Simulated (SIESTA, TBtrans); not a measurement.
# 17 atomic layers of ZnSe(001), Se-terminated, between Pd(100) leads (relaxed at zero bias, lead layers held): electron transport, part 3 of 3

Aim: how much does the transmission of 17 atomic layers of ZnSe(001), Se-terminated, between Pd(100) leads (relaxed at zero bias, lead layers held) hang on the level of theory, and what does each level cost? The current runs along the third cell vector; the first and last atoms are layers of the leads.

SIESTA 5.4.2 and TBtrans 5.4.2; PBE, numerical atomic orbitals (DZP), PseudoDojo norm-conserving files converted to PSML; other levels are named step by step (the session's first sound run).

So far, conductance (G₀): step 5 (transmission at zero bias, case PBE, DZP, periodic) 4.1e-4. Also open channels of the lead: step 5 3.16.

In doubt: a PseudoDojo file used here is known to give poor structures and forces (step 7), which bears on pressures, cells, forces and phonons.

## Step 7: Transmission at zero bias, case basis SZP

This step: PBE, numerical atomic orbitals (SZP), PseudoDojo norm-conserving files converted to PSML; Hamiltonian of the periodic cell between leads' self-energies (TBtrans 5.4.2).

File TBT.fdf:

```
TS.Voltage 0 eV
TBT.HS DEV.TSHS
%block TBT.k
  14 0 0 0.0
  0 14 0 0.0
  0 0 1 0.0
%endblock TBT.k
%block TBT.Contour.line
  from -1.02 eV to 1.02 eV
  delta 0.04 eV
  method mid-rule
%endblock TBT.Contour.line
TBT.T.Bulk true
TBT.DOS.Gf true
TBT.T.Eig 0
TBT.Elecs.Eta 0.0001 eV
%include DEV.fdf
```

On the command line:

```bash
$ OMP_NUM_THREADS=1 mpirun -n 4 tbtrans TBT.fdf > szp.tbt0.out
```

The log of the run:

```text
[set-up: chosen lines alone; mixer, timer, moment and ruler lines and repeats of a warning are left out throughout]
                           *  WELCOME TO TBtrans  *
reinit: Reading from file TBT.fdf
reinit: System Label: DEV
tbt: Number of transport k-points = 100
tbt: Electronic temperature (reference)             =  300.0000 K
tbt: No applied bias
tbt:           >> Electrodes <<
tbt: >> Left
tbt:   Chemical shift                               =    0.000000 eV
tbt:   Electronic temperature                       =  300.000000 K
[...]
tbt:   Electronic temperature                       =  300.000000 K
tbt:   Electrode self-energy imaginary Eta          =  0.1000E-03 eV
ts:              >> TBtrans contour <<
 Left principal cell is perfect!
 Right principal cell is perfect!
Region (27): [A]-device
  [ 9 -- 35 ]
  [ 1 -- 8 ]
  [ 9 -- 14 ]
  [ 36 -- 43 ]
  [ 29 -- 35 ]
Region (6): [TRI] device region
tbt: [memory] sum of electrode and sparse: 9.649 MB
tbt: Estimated file size of DEV.TBT.nc: 11.118 MB
[...]
Currents (ensure entire Fermi function window):
Left -> Right, V [V] / I [A]:  0.00000     V /  0.00000     A
Left -> Right, V [V] / P [W]:  0.00000     V /  0.00000     W
```

Wall time 2.4 min (4 MPI ranks of Arm Neoverse V2, shared host); peak memory 0.21 GiB.

Numbers from this step:

```
transmission at the Fermi level : 4.01e-6
open channels of the lead       : 3.078
conductance                     : 3.81e-6 G₀
conductance per area            : 1.90e9 S/m²
```

One spin. Transmission against energy, zero at the Fermi level:

```
energy (eV)  transmission
     -1.000        2.6e-5
     -0.960        2.2e-5
     -0.880        1.5e-5
     -0.840        1.2e-5
     -0.800        1.1e-5
     -0.720        7.7e-6
     -0.680        6.6e-6
     -0.640        5.6e-6
     -0.560        5.1e-6
     -0.520        5.2e-6
     -0.440        4.4e-6
     -0.400        5.3e-6
     -0.360        5.3e-6
     -0.280        5.2e-6
     -0.240        4.5e-6
     -0.200        5.5e-6
     -0.120        4.3e-6
     -0.080        4.0e-6
     -0.040        3.7e-6
      0.000        4.0e-6
      0.040        3.4e-6
      0.080        3.4e-6
      0.120        7.5e-6
      0.200        2.8e-6
      0.240        2.7e-6
      0.280        3.2e-6
      0.360        2.6e-6
      0.400        3.2e-6
      0.440        5.8e-6
      0.520        3.9e-6
      0.560        4.0e-6
      0.640        4.7e-6
      0.680        5.1e-6
      0.720        5.6e-6
      0.800        6.8e-6
      0.840        7.6e-6
      0.880        8.5e-6
      0.960        1.1e-5
      1.000        1.2e-5
```

The conductance is 3.8e-6 G0, 0.0092 times that of the case PBE, DZP, periodic. Per area that is a resistance of 526 Ω µm².

## Step 8: Levels compared

This step: transmission of one junction over levels of basis, functional and code, with cost (SIESTA post-processed).

The levels are set side by side. They share one geometry, unless a row names other leads, so they differ by the settings that each row names.

Times from shared hosts. Ladder, by row:

```
             level  program  T at E_F, sum over listed spins  conductance (G0)  r.m.s. of T(E) from the first row  core-minutes, all zero-bias steps
PBE, DZP, periodic  TBtrans                          3.87e-4           4.13e-4                                  0                              214.5
         basis SZP  TBtrans                          4.01e-6           3.81e-6                           0.006966                               74.4
```

1e-10 stands for smaller values and for energies where a level's lead has no channel. Transmission against energy, zero at the Fermi level:

```
energy (eV)  PBE, DZP, periodic  basis SZP
     -1.000              1.4e-4     2.6e-5
     -0.920              1.2e-4     1.8e-5
     -0.800              1.0e-4     1.1e-5
     -0.720              9.9e-5     7.7e-6
     -0.600              1.0e-4     5.5e-6
     -0.520              1.1e-4     5.2e-6
     -0.440              1.2e-4     4.4e-6
     -0.320              1.5e-4     5.1e-6
     -0.240              1.9e-4     4.5e-6
     -0.160              2.4e-4     4.3e-6
     -0.040              3.3e-4     3.7e-6
      0.000              3.9e-4     4.0e-6
      0.040              4.5e-4     3.4e-6
      0.160              6.9e-4     3.5e-6
      0.240              6.5e-4     2.7e-6
      0.320             0.00105     2.7e-6
      0.440             0.00324     5.8e-6
      0.520             0.00538     3.9e-6
      0.600             0.00540     4.3e-6
      0.720             0.00753     5.6e-6
      0.800              0.0185     6.8e-6
      0.840              0.0231     7.6e-6
      0.920              0.0171     9.6e-6
      1.000              0.0163     1.2e-5
```

## Step 9: Outcome

```yaml
conductance_pbe_dzp_periodic: 4.1e-4 G₀
conductance_basis_szp: 3.8e-6 G₀
largest_force_component_left_on_a_free_atom_in_the_relaxation_shown_at_its_settings: 0.0788 eV/Å
```

What this shows: The conductance is 4.1e-4 G0 by PBE, DZP, periodic and spans 3.8e-6 (basis SZP) to 4.1e-4 G0 (PBE, DZP, periodic) over the 2 levels of the ladder counted here; side tests aren't counted. So the choice decides the result. In the case PBE, DZP, periodic the junction passes 0.013 % of what the lead's channels allow, which is tunnelling. Among rungs that give a conductance the cost spans 74 to 214 core-minutes on shared hosts, where costs within about 30 % count as alike and the number of cycles enters too; no other level comes within 10 % of the conductance by PBE, DZP, periodic. In the case basis SZP T(E) doesn't run one way near the Fermi level; it lies from 3.4e-6 to 4.0e-6 within 0.08 eV. The transverse mesh and the energy step were not refined, so the conductance is not shown to be converged. The barrier is strained to the lead's lattice, with one termination and registry; semilocal functionals give it too small a gap. Of the session's 8 records, 1 is not shown: repeated electrode runs and relaxations, cycles of the same form as earlier ones, some side tests of settings, or summaries that rest on unsound runs.

[Logs are printed without paths, hosts, clocks, repeated set-up lines and the standing remarks that a program may print on its own settings, such as how far it seeks lower states.]

[Hosts, paths, dates, database ids (printed as entryN), source tags and the programs' standing remarks are cut or masked in the printed files.]

[The hand estimate by Mott's formula is printed only where it lies within 25 % of the full integral.]
